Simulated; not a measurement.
**Se on Al(110), longbridge start, 2x2 cell: photoemission fingerprints**

What would XPS and UPS show for Se on Al(110), longbridge start, 2x2 cell?

Main program and level: unnamed code; DFT, PBE, plane-wave PAW, default files, scalar-relativistic.

Most raw output is cut from this account.

**1. The structure**

The cell holds 5 atoms: 5 Al. Its edges and angles: a = 4.040 Å, b = 2.857 Å, c = 20.713 Å, α = 90.0°, β = 90.0°, γ = 90.0°. It derives from Al. Vacuum lies along c.

**2. The clean face**

The clean face is the reference for what the added atoms change.

The input, input.yaml:

```yaml
crystal:
  lattice:
    - [4.04, 0.0, 0.0]
    - [0.0, 2.856711396, 0.0]
    - [0.0, 0.0, 20.713422792]
  atoms:
    - { symbol: Al, position: [0.0, 0.0, 0.637915951] }
    - { symbol: Al, position: [0.5, 0.5, 0.568957975] }
    - { symbol: Al, position: [0.0, 0.0, 0.5] }
    - { symbol: Al, position: [0.5, 0.5, 0.431042025] }
    - { symbol: Al, position: [0.0, 0.0, 0.362084049] }
kpoints:
  mp_grid: { grid: [10, 14, 1] }
scf:
  occupations: { method: fermi_dirac, width: 0.05 }
  n_extra_bands: 12
hamiltonian:
  xc: pbe
  pseudopotentials: { kind: paw }
output:
  forces: true
  write_potential: true
  volumetric_format: []
  dos:
    projected: true
    de: 0.05
    e_range: [-30, 12]
    method: { smearing: { sigma: 0.1, scheme: gaussian } }
efield:
  axis: 3
  dipole_correction: true
relax:
  f_tol: 0.03
  max_steps: 50
  constraints: [{ sites: [2, 3, 4] }]
```

Started as:

```bash
> dft run input.yaml --threads 4 --pin off --max-ram 12288MiB --backend cpu --events-out ev --progress --plain --runs-dir out
```

The job ended after 25 s (4 threads of Arm Neoverse N1, shared host; peak memory 0.56 GiB; 96 s of CPU time).

Relaxation path:

```
step  energy less that of the first step (eV)  largest force component (eV/Å)
   1                                   0.0000                          0.2312
   2                                  -0.0078                          0.0722
   3                                  -0.0094                          0.0092
```

The run keeps the 4 symmetry operations that it works with, so distortions that break them were not tested.

The atoms that moved most (Å):

| atom | dx | dy | dz | length |
| --- | --- | --- | --- | --- |
| Al1 | 0.000 | 0.000 | -0.080 | 0.080 |
| Al2 | 0.000 | 0.000 | -0.008 | 0.008 |

The relaxed structure:

```xyz
5
Lattice="4.0400 0.0000 0.0000 0.0000 2.8567 0.0000 0.0000 0.0000 20.7134" Properties=species:S:1:pos:R:3
Al    0.0000    0.0000   13.1337
Al    2.0200    1.4284   11.7776
Al    0.0000    0.0000   10.3567
Al    2.0200    1.4284    8.9284
Al    0.0000    0.0000    7.5000
```

This step gave:

```
free energy                                    : -2686.1293 eV
energy at zero smearing                        : -2686.1239 eV
smearing term TS                               : 0.01087 eV
Fermi energy                                   : 0.2541 eV
symmetry operations                            : 4
zero of energy                                 : Fermi level
share of occupied states in no projected shell : 0.0158 of the occupied states in the window
DOS at the Fermi level                         : 1.192 states/eV/cell
work function, upper face                      : 3.951 eV
work function, lower face                      : 3.938 eV
```

The DOS has structure finer than the step of the table below, so its rows give means over 0.5 eV, whole bins alone (the curve runs from -12.4 to 5.72 eV). Peaks (eV: height): total -3.17: 2.92, -1.77: 2.68, 0.53: 3.32, 1.12: 3.38, 2.12: 3.90, 4.53: 4.38, 5.33: 5.05; Al 3p 0.53: 2.26, 1.12: 2.27, 2.02: 2.81, 3.02: 2.24, 3.42: 2.22, 4.03: 2.32, 4.53: 2.33; Al 3s -4.88: 0.975, -4.17: 0.858, -3.48: 0.871, -3.17: 0.919, 0.23: 0.877, 0.53: 0.883, 1.12: 0.917.

Table of DOS by E, zero at the Fermi level; means over each step; values in states/eV/cell:

| E (eV) | total | Al 3p | Al 3s |
| --- | --- | --- | --- |
| -11.5 | 0 | 0 | 0 |
| -11.0 | 0.00819 | 0.00157 | 0.00660 |
| -10.5 | 0.390 | 0.121 | 0.269 |
| -10.0 | 0.514 | 0.244 | 0.269 |
| -9.5 | 0.430 | 0.240 | 0.189 |
| -9.0 | 0.751 | 0.439 | 0.310 |
| -8.5 | 0.990 | 0.581 | 0.406 |
| -8.0 | 0.945 | 0.574 | 0.368 |
| -7.5 | 1.10 | 0.695 | 0.400 |
| -7.0 | 0.945 | 0.613 | 0.329 |
| -6.5 | 1.00 | 0.641 | 0.357 |
| -6.0 | 1.64 | 1.02 | 0.615 |
| -5.5 | 1.49 | 0.896 | 0.585 |
| -5.0 | 1.60 | 0.968 | 0.620 |
| -4.5 | 1.48 | 0.868 | 0.599 |
| -4.0 | 1.45 | 0.907 | 0.523 |
| -3.5 | 1.75 | 1.11 | 0.609 |
| -3.0 | 2.20 | 1.53 | 0.630 |
| -2.5 | 2.03 | 1.50 | 0.489 |
| -2.0 | 2.29 | 1.75 | 0.503 |
| -1.5 | 2.05 | 1.47 | 0.531 |
| -1.0 | 1.90 | 1.27 | 0.566 |
| -0.5 | 2.37 | 1.66 | 0.614 |
| 0.0 | 1.83 | 1.15 | 0.590 |
| 0.5 | 3.04 | 2.05 | 0.831 |
| 1.0 | 2.79 | 1.87 | 0.763 |
| 1.5 | 2.21 | 1.57 | 0.487 |
| 2.0 | 3.09 | 2.19 | 0.600 |
| 2.5 | 2.43 | 1.61 | 0.542 |
| 3.0 | 2.96 | 1.94 | 0.574 |
| 3.5 | 3.31 | 2.01 | 0.603 |
| 4.0 | 3.69 | 2.05 | 0.570 |
| 4.5 | 3.90 | 1.97 | 0.560 |
| 5.0 | 4.41 | 1.94 | 0.454 |

The planar mean, electrostatic potential oscillates, so the rows of the table below give means over windows of 0.5 Å about each position, cut where the curve ends. Its maxima inside the range that stand out by 2 % of the span (Å: eV): 8.92: -4.24, 10.36: -4.28, 11.80: -4.38. Its minima: 8.20: -5.26, 9.64: -5.28, 11.08: -5.35, 12.51: -5.78.

From the Fermi level. Planar mean, electrostatic potential against z; means over each step:

z (Å), planar mean, electrostatic potential (eV) and a bar from the least value:
```
      0.0       3.94 ##############################
      0.5       3.94 ##############################
      1.0       3.94 ##############################
      1.5       3.94 ##############################
      2.0       3.94 ##############################
      2.5       3.94 ##############################
      3.0       3.94 ##############################
      3.5       3.94 ##############################
      4.0       3.93 ##############################
      4.5       3.91 ##############################
      5.0       3.86 ##############################
      5.5       3.67 #############################
      6.0       3.02 ###########################
      6.5       1.09 #####################
      7.0      -2.34 ##########
      7.5      -3.79 ######
      8.0      -4.88 ##
      8.5      -4.82 ##
      9.0      -4.36 ####
      9.5      -5.04 ##
     10.0      -4.74 ###
     10.5      -4.46 ###
     11.0      -5.16 #
     11.5      -4.66 ###
     12.0      -4.77 ##
     12.5      -5.55 
     13.0      -4.29 ####
     13.5      -2.93 ########
     14.0       0.14 ##################
     14.5       2.72 ##########################
     15.0       3.57 #############################
     15.5       3.84 ##############################
     16.0       3.92 ##############################
     16.5       3.94 ##############################
     17.0       3.95 ##############################
     17.5       3.95 ##############################
     18.0       3.95 ##############################
     18.5       3.95 ##############################
     19.0       3.95 ##############################
     19.5       3.95 ##############################
     20.0       3.95 ##############################
     20.5       3.95 ##############################
```

Recipe: projected DOS times atomic cross section and asymmetry factor (linear light, 0° from the polarisation), occupied states only, Fermi edge at 300 K, a Lorentzian width of 0.1 eV growing by 0.08 eV per eV of binding energy, and a resolution of 0.35 eV. Each atom is damped by exp[−depth/(λ cos θ)], θ = 30° from the normal, λ from the universal curve. Curves are cut 10 eV under the photon energy, above any shell that the free atom's threshold puts out of reach, or at the lower edge of the window: 11.2 eV at 21.2 eV, 12.4 eV at 60 eV, 12.4 eV at 1253.6 eV, 12.4 eV at 1486.7 eV and 12.4 eV at 5950 eV. Matrix elements of the solid and inelastic losses aren't modelled, nor non-dipole terms, which matter above 3 keV.

Share of each shell in the spectrum's area (%), by photon energy:

```csv
shell,21.2 eV,60 eV,1253.6 eV,1486.7 eV,5950 eV
Al 3s,81.9,45.7,85.1,87.5,97.3
Al 3p,18.1,54.3,14.9,12.5,2.7
```

The DOS rests on a finite mesh, so a small value at the Fermi level is uncertain. At the Fermi level the DOS is 1.19 states/eV a cell, and on the broadened curves Al 3p holds 66 % of the total there.

**3. Relaxation**

System of this step: Al20Se. The cell holds 21 atoms: 1 Se and 20 Al. Its edges and angles: a = 8.080 Å, b = 5.713 Å, c = 22.113 Å, α = 90.0°, β = 90.0°, γ = 90.0°. It derives from Al. How the cell was made: adsorbate; added: Se; site: longbridge; coverage 0.25 monolayer; cell: 2x2; on one face. Regions: ad, 1 atom (1 Se); L1, 4 atoms (4 Al); L2, 4 atoms (4 Al); L3, 4 atoms (4 Al); rest, 8 atoms (8 Al). Vacuum lies along c.

Levels and vacuum steps follow bond lengths, so the atoms are relaxed first. 12 atoms are held to stand for the bulk. A dipole correction cancels the field between unlike faces.

The input, input.yaml:

```yaml
crystal:
  lattice:
    - [8.08, 0.0, 0.0]
    - [0.0, 5.713422792, 0.0]
    - [0.0, 0.0, 22.113422792]
  atoms:
    - { symbol: Se, position: [0.252387205, 0.0, 0.660839479] }
    - { symbol: Al, position: [0.0, 0.0, 0.597529515] }
    - { symbol: Al, position: [0.5, 0.0, 0.597529515] }
    - { symbol: Al, position: [0.0, 0.5, 0.597529515] }
    - { symbol: Al, position: [0.5, 0.5, 0.597529515] }
    - { symbol: Al, position: [0.25, 0.25, 0.532937266] }
    - { symbol: Al, position: [0.75, 0.25, 0.532937266] }
    - { symbol: Al, position: [0.25, 0.75, 0.532937266] }
    - { symbol: Al, position: [0.75, 0.75, 0.532937266] }
    - { symbol: Al, position: [0.0, 0.0, 0.468345018] }
    - { symbol: Al, position: [0.5, 0.0, 0.468345018] }
    - { symbol: Al, position: [0.0, 0.5, 0.468345018] }
    - { symbol: Al, position: [0.5, 0.5, 0.468345018] }
    - { symbol: Al, position: [0.25, 0.25, 0.40375277] }
    - { symbol: Al, position: [0.75, 0.25, 0.40375277] }
    - { symbol: Al, position: [0.25, 0.75, 0.40375277] }
    - { symbol: Al, position: [0.75, 0.75, 0.40375277] }
    - { symbol: Al, position: [0.0, 0.0, 0.339160521] }
    - { symbol: Al, position: [0.5, 0.0, 0.339160521] }
    - { symbol: Al, position: [0.0, 0.5, 0.339160521] }
    - { symbol: Al, position: [0.5, 0.5, 0.339160521] }
kpoints:
  mp_grid: { grid: [4, 6, 1] }
scf:
  occupations: { method: fermi_dirac, width: 0.05 }
  n_extra_bands: 16
hamiltonian:
  xc: pbe
  pseudopotentials: { kind: paw }
output:
  forces: true
  write_potential: true
  volumetric_format: []
efield:
  axis: 3
  dipole_correction: true
relax:
  f_tol: 0.03
  max_steps: 45
  constraints: [{ sites: [9, 10, 11, 12, 13, 14, 15, 16, 17, 18, 19, 20] }]
```

Elapsed: 2.6 min, on 4 threads; peak memory 1.7 GiB; 10 min of CPU time.

Step by step:

| step | energy less that of the first step (eV) | largest force component (eV/Å) |
| --- | --- | --- |
| 1 | 0.0000 | 0.6285 |
| 2 | -0.1431 | 0.3070 |
| 3 | -0.2243 | 0.2900 |
| 4 | -0.2914 | 0.1233 |
| 5 | -0.2966 | 0.0286 |
| 6 | -0.2966 | 0.0286 |

The run keeps the 2 symmetry operations that it works with, so distortions that break them were not tested.

The atoms that moved most (Å):

```csv
atom,dx,dy,dz,length
Se1,-0.014,0.000,0.614,0.615
Al2,0.384,0.000,0.211,0.438
Al3,-0.378,0.000,0.208,0.432
Al7,0.000,-0.056,0.165,0.174
Al9,0.000,0.056,0.165,0.174
Al5,-0.053,0.000,-0.115,0.127
Al4,0.053,0.000,-0.114,0.126
Al6,0.000,0.005,-0.089,0.089
```

Numbers from this step:

```
free energy               : -16214.7809 eV
energy at zero smearing   : -16214.7383 eV
smearing term TS          : 0.08513 eV
Fermi energy              : -0.07865 eV
symmetry operations       : 2
work function, upper face : 4.901 eV
work function, lower face : 4.043 eV
```

The relaxation ends 14 meV an atom lower, with a largest force component of 0.029 eV/Å on the free atoms. Between step 2 and this run (21 atoms) the value for the work function, lower face moves from 3.94 eV to 4.04 eV (+3 %).

**4. Bands by layer**

The main run: bands along the zone's path, each state's share in the top and middle regions, the DOS and the planar potential. The cell holds 4 small cells, so the bands are unfolded.

The input, input.yaml:

```yaml
crystal:
  lattice:
    - [8.08, 0.0, 0.0]
    - [0.0, 5.713422792, 0.0]
    - [0.0, 0.0, 22.113422792]
  atoms:
    - { symbol: Se, position: [0.2506228288, 0.0, 0.6886222012] }
    - { symbol: Al, position: [0.0474822944, 0.0, 0.6070809885] }
    - { symbol: Al, position: [0.4531790909, 0.0, 0.6069191201] }
    - { symbol: Al, position: [0.0066056002, 0.5, 0.5923534923] }
    - { symbol: Al, position: [0.4934821021, 0.5, 0.5923220546] }
    - { symbol: Al, position: [0.2500052392, 0.2509431971, 0.5289164651] }
    - { symbol: Al, position: [0.7500297683, 0.2401929086, 0.5403794223] }
    - { symbol: Al, position: [0.2500052392, 0.7490568029, 0.5289164651] }
    - { symbol: Al, position: [0.7500297683, 0.7598070914, 0.5403794223] }
    - { symbol: Al, position: [0.0, 0.0, 0.468345018] }
    - { symbol: Al, position: [0.5, 0.0, 0.468345018] }
    - { symbol: Al, position: [0.0, 0.5, 0.468345018] }
    - { symbol: Al, position: [0.5, 0.5, 0.468345018] }
    - { symbol: Al, position: [0.25, 0.25, 0.40375277] }
    - { symbol: Al, position: [0.75, 0.25, 0.40375277] }
    - { symbol: Al, position: [0.25, 0.75, 0.40375277] }
    - { symbol: Al, position: [0.75, 0.75, 0.40375277] }
    - { symbol: Al, position: [0.0, 0.0, 0.339160521] }
    - { symbol: Al, position: [0.5, 0.0, 0.339160521] }
    - { symbol: Al, position: [0.0, 0.5, 0.339160521] }
    - { symbol: Al, position: [0.5, 0.5, 0.339160521] }
kpoints:
  mp_grid: { grid: [6, 8, 1] }
scf:
  occupations: { method: fermi_dirac, width: 0.05 }
  n_extra_bands: 27
hamiltonian:
  xc: pbe
  pseudopotentials: { kind: paw }
output:
  forces: true
  write_potential: true
  volumetric_format: []
  efg: { contact_densities: true }
  dos:
    projected:
      site_lists:
        adsorbate: [0]
        layer_1: [1, 2, 3, 4]
        layer_2: [5, 6, 7, 8]
        layer_3: [9, 10, 11, 12]
        other_layers: [13, 14, 15, 16, 17, 18, 19, 20]
    de: 0.05
    e_range: [-30, 12]
    method: { smearing: { sigma: 0.15, scheme: gaussian } }
  eigenstates:
    kpoints:
      - [0.0, 0.0, 0.0]
      - [-0.125, 0.0, 0.0]
      - [-0.25, 0.0, 0.0]
      - [-0.375, 0.0, 0.0]
      - [0.5, 0.0, 0.0]
      - [0.375, 0.0, 0.0]
      # [... 9 more points ...]
      - [0.0, -0.2, 0.0]
      - [0.0, -0.1, 0.0]
    e_range: [-8.0, 4.0]
    unfold:
      supercell_matrix: [[2, 0, 0], [0, 2, 0], [0, 0, 1]]
      layers:
        axis: 3
        edges: [0.158275, 0.434766, 0.434866, 0.566249, 0.566349, 0.869506]
efield:
  axis: 3
  dipole_correction: true
```

The job ended after 3.3 min (4 threads; peak memory 2.6 GiB).

Numbers from this step:

| Property | Result |
| --- | --- |
| free energy | -16214.7182 eV |
| energy at zero smearing | -16214.6816 eV |
| smearing term TS | 0.07325 eV |
| Fermi energy | -0.1105 eV |
| share of occupied states in no projected shell | 0.0147 of the occupied states in the window |
| DOS at the Fermi level | 9.179 states/eV/cell |
| work function, upper face | 4.939 eV |
| work function, lower face | 4.056 eV |

A(k,E), total over k along the path and E. Zero: Fermi level.

Ten even steps from '0' (0.03 eV⁻¹) to '9' (4.86 eV⁻¹), each cell a mean:
```
1122322122312532519423100013230312111
1001322000112313364422210112322340111
0000123222354151461132444441333220000
0001242133232323526233364114214321000
2112111411123127114835214322122511112
1132114123213562131233311353241212211
2211121011113621421141321222215010112
0000011322354134310015143112333100110
0000121355432342121124444444451110000
2110101332112522113322625334241222112
0113112111133131111111251323622000110
1111111133211121112222233361322211001
0121121311111112221110017537111122110
2211212222211002230001233634212222222
1110213111000001211223321281310110111
0001110000000011203332111522121012110
2222010000000110022111134103122100122
0042300000002100030012430000502220000
1201222111220000204454100000140232211
2002000111000002001100000000014012322
2230000000000020020000000000002410122
0330000000000200200000000000000242000
```
Columns: k along the path (Å⁻¹) from 0 to 3.75 (not evenly spaced); rows upwards: E (eV) from -7.7 to 3.7.

A(k,E), top over k along the path and E. Zero: Fermi level.

Values in eV⁻¹, 12 rows by 16 columns, each cell a mean:
```
0.22 0.30 0.32 0.21 0.28 0.43 0.39 0.44 0.49 0.38 0.12 0.24 0.41 0.31 0.19 0.21
0.12 0.16 0.36 0.40 0.49 0.47 0.40 0.47 0.30 0.50 0.59 0.41 0.39 0.34 0.16 0.13
0.26 0.24 0.22 0.38 0.28 0.34 0.47 0.25 0.47 0.43 0.46 0.47 0.37 0.35 0.26 0.24
0.24 0.24 0.25 0.18 0.23 0.40 0.32 0.32 0.24 0.35 0.28 0.40 0.37 0.20 0.21 0.23
0.16 0.20 0.32 0.46 0.48 0.33 0.35 0.32 0.29 0.47 0.63 0.52 0.47 0.30 0.21 0.17
0.30 0.32 0.28 0.28 0.27 0.27 0.37 0.36 0.39 0.45 0.54 0.57 0.55 0.30 0.28 0.31
0.25 0.31 0.30 0.24 0.23 0.33 0.27 0.33 0.43 0.33 0.41 0.55 0.32 0.38 0.28 0.21
0.38 0.28 0.34 0.33 0.30 0.17 0.20 0.36 0.21 0.35 0.43 0.39 0.33 0.31 0.34 0.39
0.24 0.21 0.14 0.08 0.09 0.10 0.24 0.19 0.38 0.26 0.16 0.18 0.32 0.23 0.32 0.31
0.25 0.34 0.14 0.07 0.10 0.24 0.09 0.15 0.09 0.13 0.10 0.05 0.13 0.34 0.17 0.14
0.23 0.12 0.21 0.24 0.21 0.06 0.12 0.11 0.12 0.06 0.03 0.03 0.09 0.14 0.33 0.32
0.20 0.11 0.02 0.03 0.02 0.08 0.10 0.04 0.02 0.01 0.01 0.01 0.02 0.10 0.09 0.13
```
Columns: k along the path (Å⁻¹) from 0 to 3.75 (not evenly spaced); rows upwards: E (eV) from -7.7 to 3.7.

A(k,E), middle over k along the path and E. Zero: Fermi level.

Values in eV⁻¹, 12 rows by 16 columns, each cell a mean:
```
0.15 0.28 0.33 0.14 0.33 0.43 0.45 0.93 0.78 0.34 0.10 0.21 0.43 0.40 0.29 0.14
0.08 0.12 0.45 0.31 0.52 0.54 0.51 0.99 0.51 0.53 0.61 0.38 0.39 0.46 0.23 0.09
0.23 0.21 0.30 0.42 0.35 0.51 0.75 0.57 0.94 0.44 0.41 0.48 0.36 0.72 0.27 0.22
0.21 0.21 0.37 0.24 0.26 0.78 0.59 0.44 0.48 0.52 0.30 0.41 0.42 0.53 0.19 0.20
0.08 0.09 0.22 0.78 0.87 0.65 0.66 0.23 0.21 0.88 0.64 0.46 0.76 0.24 0.12 0.10
0.18 0.24 0.21 0.30 0.35 0.61 0.39 0.21 0.28 0.62 0.68 0.46 0.75 0.21 0.17 0.18
0.18 0.22 0.24 0.50 0.45 0.21 0.32 0.26 0.27 0.24 0.86 0.88 0.48 0.31 0.22 0.14
0.32 0.21 0.40 0.27 0.19 0.10 0.25 0.32 0.17 0.33 0.64 1.12 0.37 0.22 0.28 0.35
0.18 0.20 0.32 0.05 0.04 0.05 0.25 0.35 0.45 0.33 0.64 0.96 0.44 0.23 0.23 0.22
0.23 0.46 0.21 0.05 0.08 0.23 0.09 0.43 0.35 0.83 0.55 0.15 0.59 0.38 0.20 0.12
0.29 0.33 0.22 0.25 0.22 0.06 0.15 0.37 0.82 0.31 0.07 0.04 0.47 0.50 0.41 0.42
0.45 0.27 0.02 0.02 0.02 0.11 0.18 0.33 0.05 0.03 0.02 0.02 0.05 0.68 0.50 0.15
```
Columns: k along the path (Å⁻¹) from 0 to 3.75 (not evenly spaced); rows upwards: E (eV) from -7.7 to 3.7.

(Part 1 of 3 ends here.)

[Logs are printed without paths, hosts, clocks, repeated set-up lines and the standing remarks that a program may print on its own settings, such as how far it seeks lower states.]

[Hosts, paths, dates, database ids (printed as entryN), source tags and the programs' standing remarks are cut or masked in the printed files.]

[Maps of the electrostatic potential energy from the program leave out the sawtooth potential of an applied field or a dipole correction, so their vacuum need not be flat; work functions include it.]
